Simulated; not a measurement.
# I(V) of Au(100) / 3 layers LiH / Ag(100)

How does Au(100) / 3 layers LiH / Ag(100) conduct as the bias rises, and where does the voltage fall?

Program: an electronic-structure code. Level of theory: plane-wave DFT, PBE+D3(BJ), PAW files; relaxation of a short slab with its lowest layers held; PAW set soft_1, in the first sound run; inputs show where later runs differ. Results are calculated unless marked as measured.

### Step 1. Starting point

The cell holds 14 atoms: 4 Au, 3 H, 3 Li and 4 Ag. Its edges and angles: a = 2.884 Å, b = 2.884 Å, c = 37.158 Å, α = 90.0°, β = 90.0°, γ = 90.0°. It derives from LiH and Ag and Au. Vacuum lies along c.

### Step 2. Relaxation of a short slab

The distances at the junction aren't known in advance. A short slab of four layers a side finds them cheaply; its lowest layers are held. D3(BJ) dispersion is added in case the barrier binds weakly; it also acts between the metal's atoms, where it tends to overbind.

Contents of input.yaml:

```yaml
crystal:
  lattice:
    - [2.8837582304, 0.0, 0.0]
    - [0.0, 2.8837582304, 0.0]
    - [0.0, 0.0, 37.1583503163]
  atoms:
    - { symbol: Au, position: [0.5, 0.5, 0.1614711081] }
    - { symbol: Au, position: [0.0, 0.0, 0.216347737] }
    - { symbol: Au, position: [0.5, 0.5, 0.2712243658] }
    - { symbol: Au, position: [0.0, 0.0, 0.3261009947] }
    - { symbol: H, position: [0.0, 0.0, 0.4041453636] }
    - { symbol: Li, position: [0.5, 0.5, 0.4041453636] }
    - { symbol: H, position: [0.5, 0.5, 0.4591498982] }
    - { symbol: Li, position: [0.0, 0.0, 0.4591498982] }
    - { symbol: H, position: [0.0, 0.0, 0.5141544328] }
    - { symbol: Li, position: [0.5, 0.5, 0.5141544328] }
    - { symbol: Ag, position: [0.0, 0.0, 0.5921988018] }
    - { symbol: Ag, position: [0.5, 0.5, 0.6473969805] }
    - { symbol: Ag, position: [0.0, 0.0, 0.7025951592] }
    - { symbol: Ag, position: [0.5, 0.5, 0.7577933379] }
kpoints:
  mp_grid: { grid: [9, 9, 1] }
hamiltonian:
  xc: pbe
  dispersion: d3bj
  pseudopotentials: { kind: paw, paw: { folder: soft_1 } }
scf:
  occupations: { method: fermi_dirac, width: 0.1 }
relax:
  f_tol: 0.03
  max_steps: 80
  constraints: [{ sites: [0, 1] }]
output:
  write_potential: true
  write_density: true
  volumetric_format: npy
```

Command:

```console
dft run input.yaml --threads 4 --pin off --max-ram 15360MiB --backend cpu --events-out ev --progress --plain --runs-dir out
```

Numbers of over 12 decimals in the logs are rounded to 6 here.

The program printed:

```text
Engine: dft, aarch64-unknown-linux-gnu
Pseudopotentials: kind: paw
Pseudopotential: Au, paw, valence charge 19, recommended cutoff 420 eV (normal), soft_1/Au.paw
Pseudopotential: H, paw, valence charge 1, recommended cutoff 420 eV (normal), soft_1/H.paw
Pseudopotential: Li, paw, valence charge 3, recommended cutoff 420 eV (normal), soft_1/Li.paw
Pseudopotential: Ag, paw, valence charge 19, recommended cutoff 420 eV (normal), soft_1/Ag.paw
Functional definition: PBE
  parameter kappa = 0.804
  parameter beta = 0.066725
  exchange = pbe_x(kappa = kappa, mu = beta*pi^2/3)
  correlation = pbe_c(beta = beta)
Crystal: 14 atoms, lattice volume = 309.011 Å³
Basis set: ecut = 420 eV, 6033 PW (Γ), exchange–correlation on 40×40×500 points (8 copies of the dense FFT grid, shifted against one another)
Bands: 99, of which v1, the nominal top of the filled ones, is band 82 counted from 1 (81 counted from 0)
Symmetry: 8 space group operations
Space group: P4mm (ITA 99), of the structure as read, at distance tolerance 6.8e-5 Å
k-points: 15 of 81
Non-local potential: Au, projectors of the file, l = 0: 3, l = 1: 2, l = 2: 2, l = 3: 1
Non-local potential: H, projectors of the file, l = 0: 2, l = 1: 1
Non-local potential: Li, projectors of the file, l = 0: 3, l = 1: 2, l = 2: 1
Non-local potential: Ag, projectors of the file, l = 0: 3, l = 1: 2, l = 2: 2, l = 3: 1
PAW form: soft (Blöchl's): semilocal exchange-correlation on the pseudo side does not see the compensation charge
PAW one-centre angular grid: Au, 590 points (default); XC on 64 Gauss nodes
PAW one-centre angular grid: H, 110 points (default); XC on 64 Gauss nodes
PAW one-centre angular grid: Li, 110 points (default); XC on 96 Gauss nodes
PAW one-centre angular grid: Ag, 590 points (default); XC on 64 Gauss nodes
Initial density: superposition of atomic densities (neutral atoms: chi_scale 0, normalization atom)
Initial wavefunctions: pseudopotential atomic-orbital guess
Functional: x = pbe(κ = 0.804, μ = 0.219515), c = pbe(β = 0.066725)
SCF iter   1: F=—  HF=-83640.575475 eV  |F-HF|=—  |Δ(HF+E_count)|=         —  Δρ=6.39e-2  dr2=1.44e2  ethr=3.10e-3  ⟨swp⟩=8.6  Hψ=6497  notcnv=0  defer=30
preconditioner: auto → LDOS  [metal: Δε(μ)=0.062 eV  Ē_g=7.286 eV  σ=0.100 eV  W_gap=0.15  n_scr=80 (ndim 8)  ℏωp=20.5 eV  f_vac=0.323  D(μ)=5.54/eV (n_scr^D=20)  β→1.0]
SCF iter   2: F=—  HF=-83637.930638 eV  |F-HF|=—  |Δ(HF+E_count)|=    2.64e0  Δρ=4.86e-2  dr2=3.21e1  ethr=3.10e-3  ⟨swp⟩=3.0  Hψ=3191  notcnv=0  defer=71
SCF iter   3: F=—  HF=-83635.848788 eV  |F-HF|=—  |Δ(HF+E_count)|=    2.08e0  Δρ=2.67e-2  dr2=1.04e1  ethr=3.10e-3  ⟨swp⟩=2.2  Hψ=3057  notcnv=0  defer=82
SCF iter   4: F=—  HF=-83635.004653 eV  |F-HF|=—  |Δ(HF+E_count)|=   8.44e-1  Δρ=8.20e-3  dr2=3.59e0  ethr=3.10e-3  ⟨swp⟩=2.1  Hψ=2528  notcnv=0  defer=85
SCF iter   5: F=—  HF=-83634.706036 eV  |F-HF|=—  |Δ(HF+E_count)|=   2.99e-1  Δρ=3.98e-3  dr2=1.21e0  ethr=2.19e-3  ⟨swp⟩=2.3  Hψ=1740  notcnv=0  defer=86
SCF iter   6: F=—  HF=-83634.566287 eV  |F-HF|=—  |Δ(HF+E_count)|=   1.40e-1  Δρ=2.32e-3  dr2=1.10e-1  ethr=7.40e-4  ⟨swp⟩=3.3  Hψ=2107  notcnv=0  defer=92
SCF iter   7: F=—  HF=-83634.564730 eV  |F-HF|=—  |Δ(HF+E_count)|=   1.56e-3  Δρ=1.26e-3  dr2=2.72e-2  ethr=6.69e-5  ⟨swp⟩=2.0  Hψ=2193  notcnv=0  defer=99
SCF iter   8: F=—  HF=-83634.561457 eV  |F-HF|=—  |Δ(HF+E_count)|=   3.27e-3  Δρ=4.76e-4  dr2=2.54e-3  ethr=1.66e-5  ⟨swp⟩=2.0  Hψ=2043  notcnv=0  defer=99
SCF iter   9: F=—  HF=-83634.560845 eV  |F-HF|=—  |Δ(HF+E_count)|=   6.12e-4  Δρ=1.54e-4  dr2=5.70e-4  ethr=1.55e-6  ⟨swp⟩=2.0  Hψ=2100  notcnv=0  defer=102
SCF iter  10: F=—  HF=-83634.560836 eV  |F-HF|=—  |Δ(HF+E_count)|=   9.59e-6  Δρ=1.33e-4  dr2=6.96e-5  ethr=3.48e-7  ⟨swp⟩=2.1  Hψ=2020  notcnv=0  defer=99
SCF iter  11: F=-83634.560820 eV  HF=-83634.560820 eV  |F-HF|=7.04e-7  |Δ(HF+E_count)|=   1.52e-5  Δρ=2.11e-5  dr2=2.01e-6  ethr=1.37e-8  ⟨swp⟩=11.9  Hψ=13497  notcnv=0
SCF 1 converged in 11 iterations: F = -83634.560820 eV  dr2 = 2.01e-6
  greatest PAW one-centre occupation: 1.001 electrons in one spin orbital (limit 2), on the Ag atom at site 11 (counted from 0), in its partial waves of l = 0
relax step   1: F+E_penalty+E_count = -83634.56081968 eV  Δ(F+E_penalty+E_count) = +0.000e0 eV  max|allowed force component| = 5.389e-1 eV/Å  Δτ_max = 0.0000 Å  (11 SCF iters, dr2 threshold 2.25e-5 eV, accepted)
Initial density: handed on by an earlier stage of this run
Initial wavefunctions: those handed on with the density
iter 1 solved again at ethr=7.28e-5 eV; its pass at ethr=3.10e-3 eV (dr2=1.19e-1 eV) is discarded
SCF iter   1: F=—  HF=-83634.715208 eV  |F-HF|=—  |Δ(HF+E_count)|=         —  Δρ=4.63e-3  dr2=1.22e-1  ethr=7.28e-5  ⟨swp⟩=1.8  Hψ=5281  notcnv=0  defer=100
preconditioner: auto → LDOS  [metal: Δε(μ)=0.006 eV  Ē_g=8.767 eV  σ=0.100 eV  W_gap=0.01  n_scr=80 (ndim 8)  ℏωp=20.5 eV  f_vac=0.322  D(μ)=2.43/eV (n_scr^D=14)  β→1.0]
SCF iter   2: F=—  HF=-83634.707499 eV  |F-HF|=—  |Δ(HF+E_count)|=   7.71e-3  Δρ=2.99e-3  dr2=5.96e-2  ethr=7.28e-5  ⟨swp⟩=2.0  Hψ=2555  notcnv=0  defer=100
SCF iter   3: F=—  HF=-83634.694383 eV  |F-HF|=—  |Δ(HF+E_count)|=   1.31e-2  Δρ=8.40e-4  dr2=4.54e-3  ethr=3.63e-5  ⟨swp⟩=2.1  Hψ=2586  notcnv=0  defer=97
SCF iter   4: F=—  HF=-83634.693381 eV  |F-HF|=—  |Δ(HF+E_count)|=   1.00e-3  Δρ=3.00e-4  dr2=3.67e-4  ethr=2.77e-6  ⟨swp⟩=2.5  Hψ=2485  notcnv=0  defer=100
SCF iter   5: F=—  HF=-83634.693308 eV  |F-HF|=—  |Δ(HF+E_count)|=   7.30e-5  Δρ=6.64e-5  dr2=3.33e-5  ethr=2.24e-7  ⟨swp⟩=2.1  Hψ=2255  notcnv=0  defer=100
SCF iter   6: F=-83634.693302 eV  HF=-83634.693309 eV  |F-HF|=6.62e-6  |Δ(HF+E_count)|=   1.08e-6  Δρ=3.58e-5  dr2=8.78e-6  ethr=1.11e-8  ⟨swp⟩=11.3  Hψ=13184  notcnv=0
SCF 2 converged in 6 iterations: F = -83634.693302 eV  dr2 = 8.78e-6
  greatest PAW one-centre occupation: 1.001 electrons in one spin orbital (limit 2), on the Ag atom at site 12 (counted from 0), in its partial waves of l = 0
relax step   2: F+E_penalty+E_count = -83634.69330246 eV  Δ(F+E_penalty+E_count) = -1.325e-1 eV  max|allowed force component| = 2.060e-1 eV/Å  Δτ_max = 0.1916 Å  (6 SCF iters, dr2 threshold 1.82e-5 eV, accepted)
SCF iter   1: F=—  HF=-83634.882753 eV  |F-HF|=—  |Δ(HF+E_count)|=         —  Δρ=6.35e-3  dr2=2.91e-1  ethr=1.44e-3  ⟨swp⟩=5.5  Hψ=3753  notcnv=0  defer=95
preconditioner: auto → LDOS  [metal: Δε(μ)=0.112 eV  Ē_g=8.736 eV  σ=0.100 eV  W_gap=0.27  n_scr=80 (ndim 8)  ℏωp=20.5 eV  f_vac=0.325  D(μ)=2.34/eV (n_scr^D=12)  β→1.0]
[...]
relax step   5: F+E_penalty+E_count = -83635.03147584 eV  Δ(F+E_penalty+E_count) = -7.741e-2 eV  max|allowed force component| = 5.481e-1 eV/Å  Δτ_max = 0.1951 Å  (6 SCF iters, dr2 threshold 2.04e-5 eV, accepted)
relax step   6: F+E_penalty+E_count = -83635.09582712 eV  Δ(F+E_penalty+E_count) = -6.435e-2 eV  max|allowed force component| = 2.354e-1 eV/Å  Δτ_max = 0.1938 Å  (6 SCF iters, dr2 threshold 1.00e-4 eV, accepted)
relax step   7: F+E_penalty+E_count = -83635.14748080 eV  Δ(F+E_penalty+E_count) = -5.165e-2 eV  max|allowed force component| = 1.924e-1 eV/Å  Δτ_max = 0.2000 Å  (7 SCF iters, dr2 threshold 1.02e-5 eV, accepted)
relax step   8: F+E_penalty+E_count = -83635.20666465 eV  Δ(F+E_penalty+E_count) = -5.918e-2 eV  max|allowed force component| = 1.273e-1 eV/Å  Δτ_max = 0.1914 Å  (7 SCF iters, dr2 threshold 6.83e-6 eV, accepted)
relax step   9: F+E_penalty+E_count = -83635.25723736 eV  Δ(F+E_penalty+E_count) = -5.057e-2 eV  max|allowed force component| = 1.439e-1 eV/Å  Δτ_max = 0.1933 Å  (7 SCF iters, dr2 threshold 7.10e-6 eV, accepted)
relax step  10: F+E_penalty+E_count = -83635.31040745 eV  Δ(F+E_penalty+E_count) = -5.317e-2 eV  max|allowed force component| = 8.705e-2 eV/Å  Δτ_max = 0.1939 Å  (7 SCF iters, dr2 threshold 9.07e-6 eV, accepted)
relax step  11: F+E_penalty+E_count = -83635.36801324 eV  Δ(F+E_penalty+E_count) = -5.761e-2 eV  max|allowed force component| = 9.593e-2 eV/Å  Δτ_max = 0.1922 Å  (8 SCF iters, dr2 threshold 2.77e-6 eV, accepted)
relax step  12: F+E_penalty+E_count = -83635.41270599 eV  Δ(F+E_penalty+E_count) = -4.469e-2 eV  max|allowed force component| = 7.055e-2 eV/Å  Δτ_max = 0.1940 Å  (8 SCF iters, dr2 threshold 3.37e-6 eV, accepted)
relax step  13: F+E_penalty+E_count = -83635.44535682 eV  Δ(F+E_penalty+E_count) = -3.265e-2 eV  max|allowed force component| = 1.022e-1 eV/Å  Δτ_max = 0.1922 Å  (8 SCF iters, dr2 threshold 2.69e-6 eV, accepted)
relax step  14: F+E_penalty+E_count = -83635.45039826 eV  Δ(F+E_penalty+E_count) = -5.041e-3 eV  max|allowed force component| = 3.889e-1 eV/Å  Δτ_max = 0.1924 Å  (8 SCF iters, dr2 threshold 5.65e-6 eV, accepted)
relax step  15: F+E_penalty+E_count = -83635.46999797 eV  Δ(F+E_penalty+E_count) = -1.960e-2 eV  max|allowed force component| = 5.673e-2 eV/Å  Δτ_max = 0.1735 Å  (6 SCF iters, dr2 threshold 1.00e-4 eV, accepted)
relax step  16: F+E_penalty+E_count = -83635.47006661 eV  Δ(F+E_penalty+E_count) = -6.865e-5 eV  max|allowed force component| = 5.670e-2 eV/Å  Δτ_max = 0.0000 Å  (5 SCF iters, accepted)
relax step  17: F+E_penalty+E_count = -83635.46990384 eV  Δ(F+E_penalty+E_count) = +1.628e-4 eV  max|allowed force component| = 8.433e-2 eV/Å  Δτ_max = 0.0414 Å  (7 SCF iters, rejected (line search))
SCF iter   1: F=—  HF=-83635.472132 eV  |F-HF|=—  |Δ(HF+E_count)|=         —  Δρ=7.72e-4  dr2=4.66e-3  ethr=2.31e-5  ⟨swp⟩=3.0  Hψ=2773  notcnv=0  defer=98
preconditioner: auto → LDOS  [metal: Δε(μ)=0.154 eV  Ē_g=8.959 eV  σ=0.100 eV  W_gap=0.35  n_scr=80 (ndim 8)  ℏωp=20.5 eV  f_vac=0.380  D(μ)=2.99/eV (n_scr^D=14)  β→1.0]
SCF iter   2: F=—  HF=-83635.471845 eV  |F-HF|=—  |Δ(HF+E_count)|=   2.87e-4  Δρ=5.63e-4  dr2=1.66e-3  ethr=2.84e-6  ⟨swp⟩=2.0  Hψ=2474  notcnv=0  defer=98
SCF iter   3: F=—  HF=-83635.471442 eV  |F-HF|=—  |Δ(HF+E_count)|=   4.03e-4  Δρ=1.73e-4  dr2=1.25e-4  ethr=1.01e-6  ⟨swp⟩=2.0  Hψ=2514  notcnv=0  defer=98
SCF iter   4: F=—  HF=-83635.471413 eV  |F-HF|=—  |Δ(HF+E_count)|=   2.93e-5  Δρ=3.86e-5  dr2=6.35e-6  ethr=7.64e-8  ⟨swp⟩=3.0  Hψ=2773  notcnv=0  defer=98
SCF iter   5: F=—  HF=-83635.471088 eV  |F-HF|=—  |Δ(HF+E_count)|=   3.24e-4  Δρ=1.21e-5  dr2=8.61e-7  ethr=3.87e-9  ⟨swp⟩=2.7  Hψ=2361  notcnv=0  defer=98
SCF iter   6: F=—  HF=-83635.471089 eV  |F-HF|=—  |Δ(HF+E_count)|=   1.49e-7  Δρ=4.39e-6  dr2=1.42e-7  ethr=5.25e-10  ⟨swp⟩=2.1  Hψ=2194  notcnv=0  defer=98
SCF iter   7: F=-83635.471089 eV  HF=-83635.471089 eV  |F-HF|=1.92e-9  |Δ(HF+E_count)|=   3.67e-8  Δρ=1.11e-6  dr2=1.37e-8  ethr=6.10e-11  ⟨swp⟩=9.7  Hψ=9856  notcnv=0
SCF 18 converged in 7 iterations: F = -83635.471089 eV  dr2 = 1.37e-8
relax step  18: F+E_penalty+E_count = -83635.47108858 eV  Δ(F+E_penalty+E_count) = -1.022e-3 eV  max|allowed force component| = 6.586e-3 eV/Å  Δτ_max = 0.0207 Å  (7 SCF iters, accepted)
NSCF: frozen V_eff on 15 k-points
the band table was solved once a step of the walk had ended and its energy, with any forces and stress, was formed, with the checks that follow a solve (7563 applications of the Hamiltonian). They found nothing against the state; the energy, forces and stress were not computed again (output.eigenvalues in the input reference)
SCF converged after 7 iterations
Free energy (F): -83635.471089 eV
Harris-Foulkes:  -83635.471089 eV  (|F-HF|=1.92e-9)
Internal energy: -83635.375783 eV  (E = F + TS)
E sigma→0 (E₀):  -83635.423436 eV
Entropy (-TS):   -0.095306 eV (-6.808 meV/atom)
Fermi energy:    6.963564 eV
--- Per-component energies (eV) ---
  E_band       = -3816.512221
  E_kinetic    = 4274.952654
  E_local      = -255110.470107  (includes V_loc(G=0)·N_el)
  E_nonlocal   = 461.921577
  E_hartree    = 126060.014993
  E_xc         = -1551.773871
  E_vxc        = -1921.297553  (∫ρ·V_xc dr)
  E_paw        = -54822.889134  (= ΣΔE_a)
  E_vpaw       = -3641.630825  (= ΣTr[D̂ρ^β])
  E_aug_tail   = 0.006338  (compensation charges beyond the density's cutoff)
  E_ewald      = 97058.121780
  E_disp       = -5.260013  (pairwise vdW)
  E_smearing   = -0.095306  (= −TS)
  E_closure    = 0.000000  (closes the sum)
  Σ components = -83635.471089   (vs F -83635.471089, Δ=0.00e0)
--- Forces (eV/Å), atoms counted from 1 ---
  atom   1  Au    -0.00000000     0.00000000    -0.13517987
  atom   2  Au    -0.00000000     0.00000000     0.12400726
  atom   3  Au     0.00000000     0.00000000     0.00358166
  atom   4  Au     0.00000000     0.00000000    -0.00636882
  atom   5  H      0.00000000     0.00000000    -0.00311647
  atom   6  Li     0.00000000     0.00000000     0.00658594
  atom   7  H      0.00000000     0.00000000     0.00559582
  atom   8  Li    -0.00000000     0.00000000    -0.00279236
  atom   9  H      0.00000000     0.00000000    -0.00308455
  atom  10  Li    -0.00000000     0.00000000     0.00552462
  atom  11  Ag    -0.00000000     0.00000000     0.00487579
  atom  12  Ag     0.00000000     0.00000000    -0.00222801
  atom  13  Ag     0.00000000     0.00000000     0.00072877
  atom  14  Ag     0.00000000     0.00000000     0.00184009
  max |Σ_I F_I| component: 3.01e-5 eV/Å
--- Band table (eV; the first three rows and the last of 15) ---
  k-point 0: bands = [... 78 lower, 4.4141, 4.6448, 4.9312, 5.1056, 5.1056, 5.1212, 6.8213, 7.4627, ... 13 higher]
  k-point 1: bands = [... 78 lower, 4.5331, 4.5465, 4.9841, 5.0872, 5.1721, 5.5102, 7.1873, 7.9069, ... 13 higher]
  k-point 2: bands = [... 78 lower, 4.4029, 4.5349, 4.8729, 5.1504, 5.7828, 6.2218, 8.0455, 8.6581, ... 13 higher]
  k-point 14: bands = [... 78 lower, 7.7658, 8.0378, 8.0839, 8.7779, 8.9755, 9.5403, 9.5944, 9.9811, ... 13 higher]
--- Relaxed structure (18 steps of the walk, 17 accepted, 0 SCFs on fresh bases) ---
  F+E_penalty+E_count = -83635.47108858 eV   max|allowed force component| = 6.586e-3 eV/Å
  atoms:
    - { symbol: Au, position: [0.500000, 0.500000, 0.161471] }
    - { symbol: Au, position: [0.0, 0.0, 0.216348] }
    - { symbol: Au, position: [0.500000, 0.500000, 0.272303] }
    - { symbol: Au, position: [0, 0.0, 0.328294] }
    - { symbol: H, position: [0, 0.0, 0.377982] }
    - { symbol: Li, position: [0.500000, 0.500000, 0.376317] }
    - { symbol: H, position: [0.500000, 0.500000, 0.428891] }
    - { symbol: Li, position: [0, 0.0, 0.429656] }
    - { symbol: H, position: [0, 0.0, 0.480795] }
    - { symbol: Li, position: [0.500000, 0.500000, 0.481847] }
    - { symbol: Ag, position: [0, 0.0, 0.533835] }
    - { symbol: Ag, position: [0.500000, 0.500000, 0.588766] }
    - { symbol: Ag, position: [0, 0.0, 0.644312] }
    - { symbol: Ag, position: [0.500000, 0.500000, 0.699375] }
```

The job ended after 3.3 min (4 threads of Arm Neoverse V2, shared host; peak memory 1.1 GiB).

The steps of the relaxation:

| step | energy less that of the first step (eV) | largest force component (eV/Å) |
| --- | --- | --- |
| 1 | 0.0000 | 0.5389 |
| 2 | -0.1325 | 0.2060 |
| 3 | -0.2609 | 0.1916 |
| 4 | -0.3932 | 0.1655 |
| 5 | -0.4707 | 0.5481 |
| 6 | -0.5350 | 0.2354 |
| 7 | -0.5867 | 0.1924 |
| 8 | -0.6458 | 0.1273 |
| 9 | -0.6964 | 0.1439 |
| 10 | -0.7496 | 0.0871 |
| 11 | -0.8072 | 0.0959 |
| 12 | -0.8519 | 0.0705 |
| 13 | -0.8845 | 0.1022 |
| 14 | -0.8896 | 0.3889 |
| 15 | -0.9092 | 0.0567 |
| 16 | -0.9092 | 0.0567 |
| 17 | -0.9091 | 0.0843 |
| 18 | -0.9103 | 0.0066 |

Relaxation step 17 was tried and not accepted.

The run keeps the 8 symmetry operations that it works with, so distortions that break them were not tested.

The atoms that moved most (Å):

| atom | dx | dy | dz | length |
| --- | --- | --- | --- | --- |
| Ag12 | 0.000 | 0.000 | -2.179 | 2.179 |
| Ag14 | 0.000 | 0.000 | -2.171 | 2.171 |
| Ag11 | 0.000 | 0.000 | -2.169 | 2.169 |
| Ag13 | 0.000 | 0.000 | -2.166 | 2.166 |
| H9 | 0.000 | 0.000 | -1.240 | 1.240 |
| Li10 | 0.000 | 0.000 | -1.200 | 1.200 |
| H7 | 0.000 | 0.000 | -1.124 | 1.124 |
| Li8 | 0.000 | 0.000 | -1.096 | 1.096 |

Numbers from this step:

| Item | Value |
| --- | --- |
| free energy | -83635.4711 eV |
| energy at zero smearing | -83635.4234 eV |
| Fermi energy | 6.964 eV |

One spacing between layers goes from 2.90 Å at the start to 1.78 Å. The largest force component on a free atom ends at 0.0066 eV/Å, under the tolerance of 0.03, after 18 steps.

(Part 1 of 2 ends here.)

[Logs are printed without paths, hosts, clocks, repeated set-up lines and the standing remarks that a program may print on its own settings, such as how far it seeks lower states.]

[Hosts, paths, dates, database ids (printed as entryN), source tags and the programs' standing remarks are cut or masked in the printed files.]
